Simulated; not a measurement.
# Converging the field response of a RbMgF3 (001), MgF2 faces film, part 3 of 3

Which settings does the induced dipole of a RbMgF3 (001), MgF2 faces film need, and which can be cut?

Plane-wave DFT, PBE, built-in PAW (the session's first sound run).

So far, equivalent conductor thickness p/(ε₀AE) (Å): step 2 (run, setting first choice) 5.95; step 15 (run, box 26.1 Å (run 5)) 5.95; step 16 (single point, box 26.1 Å (run 6)) 5.96; step 17 (run, box 26.1 Å (run 6)) 5.95; step 18 (single point, box 26.1 Å (run 7)) 5.95.

**19. Single point, box 26.1 Å (run 8)**

This step: plane-wave DFT, LDA, built-in PAW.

Input file input.yaml:

```yaml
crystal:
  lattice:
    - [4.06, 0.0, 0.0]
    - [0.0, 4.06, 0.0]
    - [0.0, 0.0, 26.12]
  atoms:
    - { symbol: Mg, position: [0.5, 0.5, 0.3445635528] }
    - { symbol: F, position: [0.0, 0.5, 0.3445635528] }
    - { symbol: F, position: [0.5, 0.0, 0.3445635528] }
    - { symbol: Rb, position: [0.0, 0.0, 0.4222817764] }
    - { symbol: F, position: [0.5, 0.5, 0.4222817764] }
    - { symbol: Mg, position: [0.5, 0.5, 0.5] }
    - { symbol: F, position: [0.0, 0.5, 0.5] }
    - { symbol: F, position: [0.5, 0.0, 0.5] }
    - { symbol: Rb, position: [0.0, 0.0, 0.5777182236] }
    - { symbol: F, position: [0.5, 0.5, 0.5777182236] }
    - { symbol: Mg, position: [0.5, 0.5, 0.6554364472] }
    - { symbol: F, position: [0.0, 0.5, 0.6554364472] }
    - { symbol: F, position: [0.5, 0.0, 0.6554364472] }
kpoints:
  mp_grid: { grid: [6, 6, 1] }
hamiltonian:
  xc: lda
scf:
  occupations: { method: fixed }
  convergence: { dr2_threshold: 1.0e-10 }
efield:
  axis: 3
  dipole_correction: true
  ramp_position: 0.97
  ramp_width: 0.06
  amplitude: 0.1
output:
  write_potential: true
  write_density: true
  volumetric_format: npy
```

Started as:

```
$ dft run input.yaml --threads 4 --pin off --max-ram 6144MiB --backend cpu --events-out ev --progress --plain --runs-dir out
```

Numbers of over 12 decimals in the logs are rounded to 6 here.

The program printed:

```text
[...]
Crystal: 13 atoms, lattice volume = 430.552 Å³
Basis set: ecut = 420 eV, 8439 PW (Γ)
Bands: 65, of which v1, the nominal top of the filled ones, is band 52 counted from 1 (51 counted from 0)
Symmetry: 8 space group operations
k-points: 10 of 36
[...]
k-point 0: bands = [... 48 lower, -3.7389, -3.7389, -3.5224, -3.5224, 2.0965, 2.6501, 3.5293, 4.3299, ... 9 higher]
  k-point 1: bands = [... 48 lower, -3.8166, -3.7380, -3.6037, -3.5991, 2.3877, 2.9538, 3.7980, 4.6961, ... 9 higher]
  k-point 2: bands = [... 48 lower, -3.8911, -3.7819, -3.7004, -3.5945, 3.1291, 3.7112, 4.5646, 5.5851, ... 9 higher]
  k-point 9: bands = [... 48 lower, -3.5375, -3.4595, -3.4363, -3.0998, 4.9895, 5.5287, 6.5591, 6.5820, ... 9 higher]
[key lines of the parts left out:]
SCF converged after 12 iterations
Free energy (F): -18416.357752 eV
Fermi energy:    -3.099817 eV
Dipole field:    D = 0.023004 V/Å  (p = 0.054734 e·Å, saw-weighted, corrected)
```

Run time: 11 s. Hardware: 4 threads of AMD EPYC 7R43, shared host; peak memory 0.96 GiB; 42 s of CPU time.

The dipole corresponds to a conductor 6.009 Å thick, +1.05 % from the first choice, at 1.1 times its CPU time.

**20. Single point, box 26.1 Å (run 9)**

This step: plane-wave DFT, r2SCAN, built-in PAW.

Edit input.yaml of step 19 so:

```diff
@@ -22,3 +22,3 @@
 hamiltonian:
-  xc: lda
+  xc: r2scan
 scf:
```

The program printed:

```text
[...]
Crystal: 13 atoms, lattice volume = 430.552 Å³
Basis set: ecut = 500 eV, 11047 PW (Γ), exchange–correlation on 120×120×768 points (64 copies of the dense FFT grid, shifted against one another)
Bands: 65, of which v1, the nominal top of the filled ones, is band 52 counted from 1 (51 counted from 0)
Symmetry: 8 space group operations
k-points: 10 of 36
[...]
k-point 0: bands = [... 48 lower, -3.8374, -3.8374, -3.6182, -3.6182, 2.7197, 3.3936, 3.6607, 4.8112, ... 9 higher]
  k-point 1: bands = [... 48 lower, -3.9119, -3.8324, -3.6982, -3.6925, 2.9896, 3.6753, 3.9243, 5.0814, ... 9 higher]
  k-point 2: bands = [... 48 lower, -3.9878, -3.8698, -3.7976, -3.6932, 3.7283, 4.4207, 4.6824, 5.8288, ... 9 higher]
  k-point 9: bands = [... 48 lower, -3.6386, -3.5854, -3.5401, -3.2061, 5.7972, 6.3918, 7.4071, 7.4071, ... 9 higher]
[key lines of the parts left out:]
SCF converged after 11 iterations
Free energy (F): -18835.267805 eV
Fermi energy:    -3.206060 eV
Dipole field:    D = 0.021960 V/Å  (p = 0.052252 e·Å, saw-weighted, corrected)
```

Elapsed: 20 s, on 4 threads; peak memory 1.7 GiB.

The dipole corresponds to a conductor 5.736 Å thick, -3.54 % from the first choice, at 1.9 times its CPU time.

**21. Single point, box 26.1 Å (run 10)**

This step: plane-wave DFT, PBE, norm-conserving.

Edit input.yaml of step 20 so:

```diff
@@ -22,3 +22,4 @@
 hamiltonian:
-  xc: r2scan
+  xc: pbe
+  pseudopotentials: { kind: nc }
 scf:
```

The program printed:

```text
[...]
Crystal: 13 atoms, lattice volume = 430.552 Å³
Basis set: ecut = 1320 eV, 46563 PW (Γ)
Bands: 65, of which v1, the nominal top of the filled ones, is band 52 counted from 1 (51 counted from 0)
Symmetry: 8 space group operations
k-points: 10 of 36
[...]
k-point 0: bands = [... 48 lower, -3.3446, -3.3446, -3.1251, -3.1251, 2.3660, 2.9729, 3.6530, 4.6946, ... 9 higher]
  k-point 1: bands = [... 48 lower, -3.4187, -3.3380, -3.2062, -3.1991, 2.6405, 3.2588, 3.9182, 4.9848, ... 9 higher]
  k-point 2: bands = [... 48 lower, -3.4891, -3.3747, -3.3048, -3.1980, 3.3719, 3.9986, 4.6766, 5.7276, ... 9 higher]
  k-point 9: bands = [... 48 lower, -3.1431, -3.0701, -3.0428, -2.7047, 5.3612, 5.9132, 6.9769, 6.9769, ... 9 higher]
[key lines of the parts left out:]
SCF converged after 12 iterations
Free energy (F): -11806.128074 eV
Fermi energy:    -2.704656 eV
Dipole field:    D = 0.022768 V/Å  (p = 0.054173 e·Å, saw-weighted, corrected)
```

Run time: 80 s. Hardware: 4 threads; peak memory 3.7 GiB.

The dipole corresponds to a conductor 5.947 Å thick, +0.01 % from the first choice, at 7.8 times its CPU time.

**22. Single point, box 26.1 Å (run 11)**

This step: plane-wave DFT, PBE, JTH PAW.

Edit input.yaml of step 21 so:

```diff
@@ -23,3 +23,3 @@
   xc: pbe
-  pseudopotentials: { kind: nc }
+  pseudopotentials: { kind: paw, source: jth }
 scf:
```

The program printed:

```text
[...]
k-point 0: bands = [... 48 lower, -3.2131, -3.2131, -2.9993, -2.9993, 2.4865, 3.0971, 3.7681, 4.8125, ... 9 higher]
  k-point 1: bands = [... 48 lower, -3.2873, -3.2069, -3.0800, -3.0733, 2.7613, 3.3832, 4.0331, 5.1023, ... 9 higher]
  k-point 2: bands = [... 48 lower, -3.3603, -3.2492, -3.1777, -3.0661, 3.4929, 4.1236, 4.7916, 5.8453, ... 9 higher]
  k-point 9: bands = [... 48 lower, -3.0104, -2.9515, -2.9106, -2.5830, 5.4818, 6.0384, 7.1228, 7.1228, ... 9 higher]
[key lines of the parts left out:]
SCF converged after 12 iterations
Free energy (F): -18786.126221 eV
Fermi energy:    -2.583037 eV
Dipole field:    D = 0.022636 V/Å  (p = 0.053859 e·Å, saw-weighted, corrected)
```

Run time: 99 s. Hardware: 4 threads; peak memory 4.8 GiB.

The dipole corresponds to a conductor 5.912 Å thick, -0.57 % from the first choice, at 9.7 times its CPU time.

**23. Side by side**

Times are for 4 threads of AMD EPYC 7R43, shared host. Results by setting:

```
no.                         setting  equivalent conductor thickness p/(ε₀AE) (Å)   time  memory (GiB)
  1                    first choice                                        5.946   12 s          0.99
  2                   cutoff 250 eV                                        5.925  4.9 s          0.62
  3                   cutoff 330 eV                                        5.940  7.2 s          0.77
  4                   cutoff 600 eV                                        5.947   17 s           1.5
  5                        mesh 1x1                                        6.374  1.7 s          0.46
  6                        mesh 2x2                                        5.955  2.7 s          0.72
  7                        mesh 3x3                                        5.946  3.4 s          0.72
  8                      mesh 12x12                                        5.946   31 s           1.4
  9                     vacuum 10 Å                                        5.945  6.8 s          0.79
 10                     vacuum 14 Å                                        5.946  8.4 s          0.88
 11                     vacuum 26 Å                                        5.945   14 s           1.2
 12                 field 0.005 V/Å                                        5.946   11 s          0.99
 13                  field 0.03 V/Å                                        5.946   10 s          0.97
 14                   field 0.3 V/Å                                        5.949   11 s          1.00
 15          SCF threshold 1e-04 eV                                        5.956  9.5 s           1.0
 16          SCF threshold 1e-06 eV                                        5.946   14 s          1.00
 17          SCF threshold 1e-08 eV                                        5.946   12 s          1.00
 18        LDA, built-in PAW (420 eV)                                        6.009   11 s          0.96
 19     r2SCAN, built-in PAW (500 eV)                                        5.736   20 s           1.7
 20  PBE, norm-conserving (1320 eV)                                        5.947   80 s           3.7
 21          PBE, JTH PAW (1500 eV)                                        5.912   99 s           4.8
```

**24. What came out**

| Quantity | Value |
| --- | --- |
| equivalent conductor thickness, first choice | 5.946 Å |
| equivalent conductor thickness, cutoff 600 eV | 5.947 Å |
| equivalent conductor thickness, mesh 1x1 | 6.374 Å |
| equivalent conductor thickness, vacuum 26 Å | 5.945 Å |
| equivalent conductor thickness, LDA, built-in PAW (420 eV) | 6.009 Å |
| equivalent conductor thickness, r2SCAN, built-in PAW (500 eV) | 5.736 Å |

**Reading.** The first choice gives 5.95 Å. Numerical settings off by more than 1 % against it: mesh 1x1 (+7.2 %). The cheapest single change that stays within 0.5 % is mesh 2x2, at 24 % of the CPU time. Functionals and files move it by +1.0 % (LDA, built-in PAW (420 eV)), -3.5 % (r2SCAN, built-in PAW (500 eV)), under 0.1 % (PBE, norm-conserving (1320 eV)) and -0.6 % (PBE, JTH PAW (1500 eV)). The film is symmetric and its atoms are held, so the dipole is the electronic response to the field alone. Times of a few seconds on a shared host rank the settings only roughly. In 2 runs of the series (cutoff 250 eV and vacuum 10 Å) the program warns that electrons reach the sawtooth's ramp, which makes dipole and work function less sure.

[Logs are printed without paths, hosts, clocks, repeated set-up lines and the standing remarks that a program may print on its own settings, such as how far it seeks lower states.]

[Hosts, paths, dates, database ids (printed as entryN), source tags and the programs' standing remarks are cut or masked in the printed files.]

[Maps of the electrostatic potential energy from the program leave out the sawtooth potential of an applied field or a dipole correction, so their vacuum need not be flat; planar profiles and work functions include it.]
